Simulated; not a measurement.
## Na(100): dipole of the cell against applied field, fitted and tested on a withheld row

System: Na(100), 7 Na in the cell. Cell as run: a = 4.230, b = 4.230, c = 30.690 Å, angles 90.0, 90.0, 90.0°, 7 atoms. From the study “How Na(100) screens a field”.

Method: plane-wave DFT, PBE, built-in PAW; screening of a field by a metal slab. The program's warnings: xc potential rough in thin density. The atoms are held at bulk positions with the tabulated experimental lattice constant.

Computed values, one withheld:

| applied field (V/Å) | dipole of the cell (e·Å) |
| --- | --- |
| -0.1 | -0.1682 |
| -0.03 | ? |
| 0 | 0.0000 |
| 0.03 | 0.0505 |
| 0.1 | 0.1682 |
| 0.15 | 0.2525 |

**Question.** Choose a law, fit it, and give the withheld dipole of the cell (applied field = -0.03 V/Å).

**Law.** In a weak field the induced dipole is proportional to the field, so the points should lie on a straight line whose intercept is the permanent dipole. In symbols, p = c0 + c1 F, with dipole of the cell in e·Å.

**Fit.** Least squares on 5 rows: the means are 0.036 for F and 0.0606 for the value; the sums about the means are Sxx = 0.03692 and Sxy = 0.062122. So c1 = Sxy/Sxx = 1.68261 and c0 = 0.0606 − c1 × 0.036 = 2.6002e-5.

| applied field (V/Å) | computed | fit | computed − fit |
| --- | --- | --- | --- |
| -0.1 | -0.1682 | -0.16823 | 0.00003 |
| 0 | 0.0000 | 0.00003 | -0.00003 |
| 0.03 | 0.0505 | 0.05050 | 0.00000 |
| 0.1 | 0.1682 | 0.16829 | -0.00009 |
| 0.15 | 0.2525 | 0.25242 | 0.00008 |

The slope, 1.68 e Å²/V, is the response of the cell; times 14.40 eV Å it is a polarisability volume α of 24.2 Å³. Over the cell's area of 17.89 Å², 4πα/A = 17 Å, which in a slab model is d (1 − 1/ε).

**Prediction.** At applied field = -0.03 V/Å the law predicts -0.05045 e·Å. The computed value is -0.0505 e·Å, within one unit of its last digit of the prediction. The row lies between fitted rows, so this is an interpolation. The miss is of the size of the rounding of the printed values.

Wall times in the study that this comes from, which may hold more runs than are used here (SCF, PBE, Na, 7 atoms, k-mesh 12×12×1, cutoff 420 eV): 6 runs, 72 to 80 s each, on 2 threads of Arm Neoverse N1, shared host.

[Hosts, paths, dates, database ids (printed as entryN), source tags and the programs' standing remarks are cut or masked in the printed files.]

[Maps of the electrostatic potential energy from the program leave out the sawtooth potential of an applied field or a dipole correction, so their vacuum need not be flat; planar profiles and work functions include it.]
